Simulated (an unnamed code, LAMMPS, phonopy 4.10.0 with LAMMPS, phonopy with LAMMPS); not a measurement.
# VMo3 (Pm-3m): what fitted potentials make of the phonons, part 2 of 4

How near do fitted potentials come to DFT for the vibrations of VMo3 (Pm-3m)?

unnamed code; DFT PBE, scalar-relativistic, plane waves, PAW (first level; the others are named where they enter).

So far. Step 2 (A probe with smearing): No gap opens on this mesh, so smearing is kept; the start stands at 18 GPa. Step 5 (Tight relaxation): The pressure is down to 4.1e-5 GPa, small enough for phonons.

The structure was built from a prototype and need not be the compound's stable phase.

## (6) Reference phonons by linear response

Linear response needs no supercell and no finite shift, so it serves as the reference.

Contents of input.yaml:

```yaml
crystal:
  lattice:
    - [3.9598816084, 0.0, 0.0]
    - [0.0, 3.9598816084, 0.0]
    - [0.0, 0.0, 3.9598816084]
  atoms:
    - { symbol: V, position: [0.0, 0.0, 0.0] }
    - { symbol: Mo, position: [0.0, 0.5, 0.5] }
    - { symbol: Mo, position: [0.5, 0.0, 0.5] }
    - { symbol: Mo, position: [0.5, 0.5, 0.0] }
kpoints:
  mp_grid: { grid: [8, 8, 8] }
hamiltonian:
  xc: pbe
scf:
  occupations: { method: fermi_dirac, width: 0.1 }
output:
  eigenvalues: true
phonons:
  method: dfpt
  qmesh: [2, 2, 2]
  temperatures: { t_max: 1000, t_step: 50 }
  qpath:
    path:
      - [[0.0, 0.0, 0.0], [0.0, 0.5, 0.0], [0.5, 0.5, 0.0], [0.0, 0.0, 0.0], [0.5, 0.5, 0.5], [0.0, 0.5, 0.0]]
      - [[0.5, 0.5, 0.5], [0.5, 0.5, 0.0]]
    npoints: 12
```

On the command line:

```
$ dft run input.yaml --threads 2 --pin off --max-ram 5120MiB --backend cpu --events-out ev --progress --plain --runs-dir out
```

Numbers of over 12 decimals in the logs are rounded to 6 here.

The log of the run:

```text
[...]
Crystal: 4 atoms, lattice volume = 62.094 Å³
Basis set: ecut = 420 eV, 1213 PW (Γ), exchange–correlation on 54×54×54 points (8 copies of the dense FFT grid, shifted against one another)
Bands: 33, of which v1, the nominal top of the filled ones, is band 28 counted from 1 (27 counted from 0)
Symmetry: 48 space group operations
k-points: 35 of 512
[...]
SCF iter   1: F=—  HF=-17779.046800 eV  |F-HF|=—  |Δ(HF+E_count)|=         —  Δρ=6.08e-3  dr2=2.15e-2  ethr=1.77e-3  ⟨swp⟩=4.3  Hψ=3798  notcnv=0
[...]
SCF iter   9: F=-17779.044387 eV  HF=-17779.044387 eV  |F-HF|=3.64e-12  |Δ(HF+E_count)|=  1.82e-11  Δρ=6.71e-8  dr2=3.22e-12  ethr=1.00e-12  ⟨swp⟩=5.0  Hψ=4654  notcnv=0
SCF 1 converged in 9 iterations: F = -17779.044387 eV  dr2 = 3.22e-12
[...]
phonons: the bands overlap, so this run is a metal and interpolates without the dipole-dipole term. If the crystal is really an insulator or semiconductor, its LO-TO splitting is missing
NSCF: frozen V_eff on 35 k-points
[...]
DFPT response loops at q = (0, 0, 0) (fractional): preconditioner auto → Kerker (q_TF=auto, 2.674 Å⁻¹) (partly filled bands, converged f_vac=0.000); β = 1.00, the filter's whole step (`scf.mixing.beta` (0.50) is not read by the response loops under this deck's `scf.mixing.preconditioner`; to damp them name `kerker` or `kerker_dos`, under which they read `scf.mixing.beta`, and type it under 1.00, their step now; both keys bind the ground state too); Broyden in place of MSR1
[...]
SCF converged after 9 iterations
Free energy (F): -17779.044387 eV
[...]
Internal energy: -17778.830766 eV  (E = F + TS)
E sigma→0 (E₀):  -17778.937577 eV
Entropy (-TS):   -0.213621 eV (-53.405 meV/atom)
Fermi energy:    19.221352 eV
[...]
--- Band table (eV; the first three rows and the last of 35) ---
  k-point 0: bands = [... 24 lower, 18.7769, 18.7769, 21.0942, 21.0942, 22.7195, 22.7195, 22.8864, 22.8864, ... 1 higher]
  k-point 1: bands = [... 24 lower, 18.8828, 18.8828, 20.9134, 21.1450, 21.5496, 21.5496, 22.2655, 22.5695, ... 1 higher]
  k-point 2: bands = [... 24 lower, 19.1876, 19.1876, 20.1264, 20.1264, 20.4218, 21.0732, 21.2826, 21.7104, ... 1 higher]
  k-point 34: bands = [... 24 lower, 18.5938, 18.5938, 18.9299, 18.9299, 20.4284, 20.4284, 20.4284, 20.9122, ... 1 higher]
--- Phonons (Γ-DFPT): 3 representative perturbations + reference (Σ response iterations 9) ---
  ASR residual: 1.279e-3 → 0.000e0 eV/Å²; symmetrization residual: 5.503e-6 eV/Å²
  ASR residual per site (eV/Å²): 1.28e-3 5.51e-4 5.51e-4 5.51e-4
  Γ frequencies (cm⁻¹): 0.00 0.00 0.00 115.52 115.52 115.52 141.42 141.42 141.42 257.63 257.63 257.63
--- Phonons (arbitrary-q DFPT): 4 irreducible q on the 2×2×2 mesh ---
  q = [0.0000, 0.0000, 0.0000] (star 1, of the zone-centre solve; hermiticity 1.27e-6, symmetrization 1.83e-12): -0.00 -0.00 0.00 115.52 115.52 115.52 141.42 141.42 141.42 257.63 257.63 257.63
  q = [0.0000, 0.0000, -0.5000] (star 3, 7 solved perturbations in 775 linear systems a pass and spin channel, the states on 125 of 512 k-point pairs; hermiticity 9.93e-7, symmetrization 1.37e-12): -48.48 -48.48 24.17 24.17 78.04 92.29 127.73 146.17 197.44 197.44 218.67 218.67
[...]
sum rule: each row above includes the acoustic sum rule's correction from the zone centre's row sums; it moved no ω² by more than (2.61 cm⁻¹)²
  mesh force constants: q→R imaginary residual 4.00e-17; ASR residual 1.279e-3 → 0.000e0 eV/Å²; symmetrization residual 7.105e-15 eV/Å²
  interpolated dispersion: 74 rows × 12 modes
  density of states and harmonic sums: on the 16×16×16 q-mesh, interpolated from the force constants of a 2×2×2 supercell (no non-analytic term)
  largest difference from the sums on the solved wave vectors: F 1.65e-1 eV, S 2.12e-4 and C_V 4.69e-5 eV/K
  zero-point energy: 0.084497 eV/cell   skipped modes (ω ≤ 0): 574, of them read as no rigid motion or as one in doubt: 571 (3.544e0 modes/cell left out, lowest -135.62 cm⁻¹)   left out of the sums: 2.95e-1 of the cell's modes: C_V's classical limit lies that fraction below 3 k_B per atom; for a crystal, a wire or a layer, F and S can be off by more, and a phonons.interpolated_qmesh denser along its periods is the remedy for the sampling
```

Run time: 3.9 min. Hardware: 2 threads of Arm Neoverse V2, shared host; peak memory 0.93 GiB.

Numbers from this step:

```
sum-rule residual before enforcement                               : 0.001279 eV/Å²
lowest frequency on the path                                       : -136.0 cm⁻¹
share of modes beyond 3i cm⁻¹ on the dense interpolated mesh       : 0.2983
highest optical zone-centre mode (no LO-TO term)                   : 257.6 cm⁻¹
lowest optical zone-centre mode                                    : 115.5 cm⁻¹
lowest mode on the q mesh (acoustic ones at the zone centre apart) : -134.3 cm⁻¹
```

Frequencies (cm⁻¹) at each irreducible wavevector; negative means imaginary. Frequencies by wavevector:

```csv
q (fractions),star,mode 1,mode 2,mode 3,mode 4,mode 10,mode 11,mode 12
0 0 0,1,0,0,0,115.5,257.6,257.6,257.6
0 0 -0.5,3,-48.48,-48.48,24.17,24.17,197.4,218.7,218.7
0 -0.5 -0.5,3,-134.3,-134.3,-102.2,-100.6,217.1,234.1,234.1
-0.5 -0.5 -0.5,1,-76,-76,-76,7.68,293.3,293.3,293.3
```

No LO-TO term; unit eigenvectors of the mass-weighted matrix. Modes at Γ, with each element's share of the kinetic energy:

```csv
mode,frequency (cm⁻¹),symmetry,V %,Mo %
1,0.0,T1u,15,85
2,0.0,T1u,15,85
3,0.0,T1u,15,85
4,115.5,T2u,0,100
5,115.5,T2u,0,100
6,115.5,T2u,0,100
7,141.4,T1u,48,52
8,141.4,T1u,48,52
9,141.4,T1u,48,52
10,257.6,T1u,37,63
11,257.6,T1u,37,63
12,257.6,T1u,37,63
```

Displacements in mode 6 (115.5 cm⁻¹), the largest set to 1:
```
V1   0.00  0.00  0.00
Mo2  0.00  0.07  1.00
Mo3  0.33  0.00 -1.00
Mo4 -0.33 -0.07  0.00
```

Displacements in mode 11 (257.6 cm⁻¹), the largest set to 1:
```
V1   0.00 -0.05  1.00
Mo2  0.00  0.03 -0.55
Mo3  0.00 -0.03 -0.55
Mo4  0.00  0.03  0.57
```

The lowest mode on the 2×2×2 mesh, acoustic ones at Γ apart, is imaginary, 134i cm⁻¹.

## (7) The level's own cell, LAMMPS second-neighbour MEAM (MoCoNiVFeAlCr)

A level has its own equilibrium cell, which is sought here. A fitted potential has no electrons, so forces cost next to nothing and the supercell can be larger; its curvature is only as good as its fit.

This step: second-neighbour MEAM (MoCoNiVFeAlCr) interatomic potential (LAMMPS 22 Jul 2025).

Contents of relax.py:

```python
import os
import numpy as np
from ase.io import read, write
from ase.calculators.lammpslib import LAMMPSlib
from ase.constraints import FixSymmetry
from ase.optimize import BFGS
from ase.filters import FrechetCellFilter

def calculator(label):
    return LAMMPSlib(lmpcmds=['pair_style meam', 'pair_coeff * * library_2nn.meam Mo Co Ni V Fe Al Cr MoCoNiVFeAlCr_2nn.meam V Mo'],
                     atom_types={'V': 1, 'Mo': 2}, lammps_header=['units metal', 'atom_style atomic', 'atom_modify map array sort 0 0'], log_file=label + '.lammps', keep_alive=True)

atoms = read('POSCAR')
atoms.set_constraint(FixSymmetry(atoms, symprec=1e-3))
atoms.calc = calculator('relax')
opt = BFGS(FrechetCellFilter(atoms), trajectory='relax.traj')
if not opt.run(fmax=0.002, steps=80):
    raise RuntimeError('relaxation not converged')
print('cell', atoms.cell.cellpar().round(4), 'volume per atom', round(atoms.get_volume() / len(atoms), 4))
```

Contents of POSCAR:

```
V  Mo
 1.0000000000000000
     3.9598816083902775   -0.0000000000000000    0.0000000000000000
    -0.0000000000000000    3.9598816083902775    0.0000000000000000
     0.0000000000000000    0.0000000000000000    3.9598816083902775
 V   Mo 
   1   3
Direct
 -0.0000000000000000 -0.0000000000000000  0.0000000000000000
 -0.0000000000000000  0.5000000000000000  0.5000000000000000
  0.5000000000000000  0.0000000000000000  0.5000000000000000
  0.5000000000000000  0.5000000000000000 -0.0000000000000000
```

On the command line:

```
$ python relax.py
```

The log of the run:

```text
[clock times left out]
Step          Energy          fmax
BFGS:    0      -25.050881        0.448157
BFGS:    1      -25.058534        0.348504
BFGS:    2      -25.069976        0.010563
BFGS:    3      -25.069986        0.000237
cell [ 3.9321  3.9321  3.9321 90.     90.     90.    ] volume per atom 15.1993
```

Step by step:

```csv
step,energy less that of the first step (eV),volume (Å³)
1,0.0000,62.09
2,-0.0077,61.80
3,-0.0191,60.77
4,-0.0191,60.80
```

```csv
"conventional cell, symmetrised",before,after,change
a (Å),3.960,3.932,-0.7 %
b (Å),3.960,3.932,-0.7 %
c (Å),3.960,3.932,-0.7 %
volume (Å³/atom),15.52,15.20,-2.1 %
```

Final coordinates:

```
V Mo
1.0
     3.93213    0.00000    0.00000
     0.00000    3.93213    0.00000
     0.00000    0.00000    3.93213
V Mo
1 3
Direct
  0.00000 0.00000 0.00000
  0.00000 0.50000 0.50000
  0.50000 0.00000 0.50000
  0.50000 0.50000 0.00000
```

Worked out from the results:

* volume per atom: 15.20 Å³

Its volume is 2.1 % below that of the first level.

## (8) Displaced cells, LAMMPS second-neighbour MEAM (MoCoNiVFeAlCr) (own cell)

Moving one atom of a 3×3×3 supercell by 0.03 Å and reading all forces gives a row of force constants; symmetry keeps the number of cells small.

Contents of forces.py:

```python
import os
import numpy as np
from ase.io import read, write
from ase.calculators.lammpslib import LAMMPSlib
from glob import glob

def calculator(label):
    return LAMMPSlib(lmpcmds=['pair_style meam', 'pair_coeff * * library_2nn.meam Mo Co Ni V Fe Al Cr MoCoNiVFeAlCr_2nn.meam V Mo'],
                     atom_types={'V': 1, 'Mo': 2}, lammps_header=['units metal', 'atom_style atomic', 'atom_modify map array sort 0 0'], log_file=label + '.lammps', keep_alive=True)

forces = []
for name in sorted(glob('POSCAR-*')):
    atoms = read(name, format='vasp')
    atoms.calc = calculator(name.replace('POSCAR', 'disp'))
    forces.append(atoms.get_forces())
    print(name, 'energy', round(atoms.get_potential_energy(), 6), 'eV  largest force', round(float(abs(forces[-1]).max()), 5), 'eV/A', flush=True)
np.save('forces.npy', np.array(forces))
```

Contents of POSCAR:

```
V  Mo
 1.0000000000000000
     3.9321280999999999    0.0000000000000000    0.0000000000000000
     0.0000000000000000    3.9321280999999999    0.0000000000000000
     0.0000000000000000    0.0000000000000000    3.9321280999999999
 V   Mo 
   1   3
Direct
  0.0000000000000000  0.0000000000000000  0.0000000000000000
  0.0000000000000000  0.5000000000000000  0.5000000000000000
  0.5000000000000000  0.0000000000000000  0.5000000000000000
  0.5000000000000000  0.5000000000000000  0.0000000000000000
```

Contents of displace.py:

```python
import phonopy
from phonopy.interface.calculator import read_crystal_structure, write_supercells_with_displacements

cell, info = read_crystal_structure('POSCAR', interface_mode='vasp')
ph = phonopy.Phonopy(cell, supercell_matrix=[3, 3, 3], primitive_matrix='P')
ph.generate_displacements(distance=0.03)
write_supercells_with_displacements('vasp', ph.supercell, ph.supercells_with_displacements)
ph.save('phonopy_disp.yaml')
print(len(ph.supercells_with_displacements), 'displaced supercells of', len(ph.supercell), 'atoms')
```

On the command line:

```
$ python displace.py
$ python forces.py
```

The log of the run:

```text
POSCAR-001 energy -676.883987 eV  largest force 0.36374 eV/A
POSCAR-002 energy -676.883809 eV  largest force 0.34023 eV/A
```

The largest force components lie between 0.34 and 0.36 eV/Å.

## (9) From forces to phonons, LAMMPS second-neighbour MEAM (MoCoNiVFeAlCr) (own cell)

Forces over shifts give the constants, symmetry fills in the rest, and the drift of the forces is removed so that the acoustic modes vanish at Γ. Only wavevectors that fit the supercell are exact.

Contents of phonons.py:

```python
import numpy as np
import phonopy

ph = phonopy.load('phonopy_disp.yaml', produce_fc=False, is_nac=False)
f = np.load('forces.npy')
ph.forces = f - f.mean(axis=1, keepdims=True)
ph.produce_force_constants()
ph.symmetrize_force_constants()
ph.run_mesh([3, 3, 3], is_gamma_center=True)
for q, w, x in zip(ph.mesh.qpoints, ph.mesh.weights, ph.mesh.frequencies):
    print('q', np.round(q, 4), 'weight', w, 'THz', np.round(x, 3))
ph.run_mesh([15, 15, 15], is_gamma_center=True)
ph.run_thermal_properties(temperatures=[100, 300], cutoff_frequency=0.05)
for t, F, S, C in zip(*ph.thermal_properties.thermal_properties):
    print(f'T {t:.0f} K  F {F:.3f} kJ/mol  S {S:.3f} J/K/mol  Cv {C:.3f} J/K/mol')
```

On the command line:

```
$ python phonons.py
```

The log of the run:

```text
q [0. 0. 0.] weight 1 THz [-0.    -0.     0.     3.374  3.374  3.374  6.013  6.013  6.013  9.161
  9.161  9.161]
q [0.3333 0.     0.    ] weight 6 THz [1.767 1.767 3.457 3.457 4.033 4.097 6.62  6.852 6.852 8.484 8.759 8.759]
q [0.3333 0.3333 0.    ] weight 12 THz [1.272 2.732 2.871 3.347 4.07  4.281 6.109 6.487 8.13  8.653 8.828 9.223]
q [0.3333 0.3333 0.3333] weight 8 THz [ 1.796  1.796  2.229  3.881  3.881  4.085  4.085  5.106  8.534  9.503
  9.503 10.071]
T 100 K  F 11.145 kJ/mol  S 46.569 J/K/mol  Cv 59.543 J/K/mol
T 300 K  F -7.852 kJ/mol  S 133.591 J/K/mol  Cv 92.509 J/K/mol
```

Numbers from this step:

```
share of modes beyond 3i cm⁻¹ on the dense interpolated mesh       : 0
mean frequency                                                     : 180.7 cm⁻¹
Debye temperature (second moment)                                  : 376 K
logarithmic mean frequency                                         : 154.3 cm⁻¹
lowest frequency on the path                                       : 0 cm⁻¹
highest optical zone-centre mode (no LO-TO term)                   : 305.6 cm⁻¹
lowest optical zone-centre mode                                    : 112.5 cm⁻¹
lowest mode on the q mesh (acoustic ones at the zone centre apart) : 42.44 cm⁻¹
zero-point energy per atom                                         : 33.61 meV
heat capacity at 300 K                                             : 23.13 J/(mol atoms K)
vibrational entropy at 300 K                                       : 33.41 J/(mol atoms K)
```

No LO-TO term; unit eigenvectors of the mass-weighted matrix. Modes at Γ, with each element's share of the kinetic energy:

```csv
mode,frequency (cm⁻¹),symmetry,V %,Mo %
1,0.0,T1u,15,85
2,0.0,T1u,15,85
3,0.0,T1u,15,85
4,112.5,T2u,0,100
5,112.5,T2u,0,100
6,112.5,T2u,0,100
7,200.6,T1u,52,48
8,200.6,T1u,52,48
9,200.6,T1u,52,48
10,305.6,T1u,33,67
11,305.6,T1u,33,67
12,305.6,T1u,33,67
```

Frequencies (cm⁻¹) at each irreducible wavevector; negative means imaginary. Frequencies by wavevector:

```csv
q (fractions),star,mode 1,mode 2,mode 3,mode 4,mode 10,mode 11,mode 12
0 0 0,1,0,0,0,112.5,305.6,305.6,305.6
0.3333 0 0,6,58.96,58.96,115.3,115.3,283,292.2,292.2
0.3333 0.3333 0,12,42.44,91.14,95.76,111.6,288.6,294.5,307.6
0.3333 0.3333 0.3333,8,59.89,59.89,74.36,129.5,317,317,335.9
```

Phonopy, no LO-TO term. Phonon branches along the path, in cm⁻¹:

```csv
point,branch 1,branch 2,branch 3,branch 4,branch 9,branch 10,branch 11,branch 12
Γ,0,0,0,112,201,306,306,306
halfway,46,46,105,118,217,290,298,298
X,75,75,107,107,245,277,283,283
halfway,70,73,103,117,269,279,300,301
M,43,86,94,94,251,301,313,313
halfway,36,69,105,119,266,287,291,303
Γ,0,0,0,112,201,306,306,306
halfway,55,55,93,135,260,308,308,309
R,42,42,42,84,323,323,323,366
halfway,72,77,81,101,281,302,314,325
X,75,75,107,107,245,277,283,283
jump to R,42,42,42,84,323,323,323,366
halfway,43,77,77,85,302,317,317,341
M,43,86,94,94,251,301,313,313
```

The phonon density of states has structure finer than the step of the table below, so its rows give means over 20 cm⁻¹, whole bins alone (the curve runs from -10 to 385 cm⁻¹). Peaks (cm⁻¹: height): Mo 74.5: 0.0593, 131.6: 0.102, 188.8: 0.0367, 300.6: 0.0520; V 129.2: 0.0274, 203.7: 0.00832, 270.8: 0.0284, 300.6: 0.0507.

Phonopy on the run's constants, 15x15x15 mesh, Gaussian sigma 2.8 cm-1. Phonon density of states against wavenumber; means over each step; values in 1/cm⁻¹/cell:

```csv
wavenumber (cm⁻¹),Mo,V
0,1.1e-4,1.8e-5
20,0.00274,4.7e-4
40,0.0217,0.00238
60,0.0391,0.00305
80,0.0448,0.00246
100,0.0440,0.00326
120,0.0593,0.00981
140,0.0441,0.00918
160,0.0192,0.00306
180,0.0254,0.00410
200,0.0297,0.00635
220,0.0196,0.00467
240,0.00664,0.00291
260,0.00657,0.0146
280,0.0168,0.0229
300,0.0433,0.0428
320,0.0203,0.0178
340,0.00495,1.2e-4
360,0.00171,4.0e-6
```

Harmonic thermodynamic functions per atom, summed by phonopy over a mesh off the zone centre; melting is ignored. Thermodynamic functions:

```csv
T (K),F_vib (meV/atom),S (J/mol-atom/K),C_V (J/mol-atom/K)
0,33.61,0,0
50,32.94,4.036,7.315
100,28.87,11.65,14.89
200,9.83,24.38,21.22
300,-20.37,33.41,23.13
400,-58.65,40.18,23.89
500,-103.2,45.55,24.26
600,-152.8,49.99,24.46
700,-206.6,53.78,24.59
800,-264.1,57.06,24.67
900,-324.7,59.98,24.73
1000,-388.3,62.58,24.77
```

The highest optical mode at Γ goes from 258 cm⁻¹ in the first level to 306 cm⁻¹, in a cell 2.1 % smaller.

## (10) Side by side: unnamed-code PBE and LAMMPS second-neighbour MEAM (MoCoNiVFeAlCr) (own cell)

Both runs label their modes, so like is set beside like.

Worked out from the results:

- root-mean-square difference: 44.04 cm⁻¹
- largest difference: 59.2 cm⁻¹
- root-mean-square difference on the path: 95.9 cm⁻¹
- largest difference on the path: 219.8 cm⁻¹

Optical modes, paired by symmetry label. Frequencies side by side, by row:

```csv
q (reciprocal lattice),mode,unnamed-code PBE (cm⁻¹),LAMMPS second-neighbour MEAM (MoCoNiVFeAlCr) (own cell) (cm⁻¹)
0 0 0,4,115.5,112.5
0 0 0,5,115.5,112.5
0 0 0,6,115.5,112.5
0 0 0,7,141.4,200.6
0 0 0,8,141.4,200.6
0 0 0,9,141.4,200.6
0 0 0,10,257.6,305.6
0 0 0,11,257.6,305.6
0 0 0,12,257.6,305.6
```

Lines: unnamed-code PBE. The phonon branches at the labelled points (cm⁻¹):

```csv
point,branch 1,branch 2,branch 3,branch 4,branch 9,branch 10,branch 11,branch 12
Γ,0,0,0,116,141,258,258,258
halfway,-45,-45,51,96,158,222,246,246
X,-48,-48,24,24,197,197,219,219
halfway,-115,-110,-47,-37,194,198,217,230
M,-134,-134,-102,-101,207,217,234,234
halfway,-116,-38,42,58,190,222,231,235
Γ,0,0,0,116,141,258,258,258
halfway,-103,-103,31,44,190,233,249,249
R,-76,-76,-76,8,278,293,293,293
halfway,-91,-80,-66,-61,230,231,252,260
X,-48,-48,24,24,197,197,219,219
R,-76,-76,-76,8,278,293,293,293
halfway,-98,-98,-90,-71,254,262,270,270
M,-134,-134,-102,-101,207,217,234,234
```

The same for LAMMPS second-neighbour MEAM (MoCoNiVFeAlCr) (own cell):

```csv
point,branch 1,branch 2,branch 3,branch 4,branch 9,branch 10,branch 11,branch 12
Γ,0,0,0,112,201,306,306,306
X,75,75,107,107,245,277,283,283
M,43,86,94,94,251,301,313,313
Γ,0,0,0,112,201,306,306,306
R,42,42,42,84,323,323,323,366
X,75,75,107,107,245,277,283,283
R,42,42,42,84,323,323,323,366
M,43,86,94,94,251,301,313,313
```

Differences on the mesh leave out the acoustic modes at Γ and count each listed wavevector once.

The two meshes share Γ alone, where the optical modes differ by 59.2 cm⁻¹ at most; along the path, away from Γ and branch by branch, the interpolated bands part by up to 220 cm⁻¹.

[end of part 2 of 4]

[Host names and launcher messages were left out of these logs when they were recorded.]

[Logs are printed without paths, hosts, clocks, repeated set-up lines and the standing remarks that a program may print on its own settings, such as how far it seeks lower states.]

[Hosts, paths, dates, database ids (printed as entryN), source tags and the programs' standing remarks are cut or masked in the printed files.]
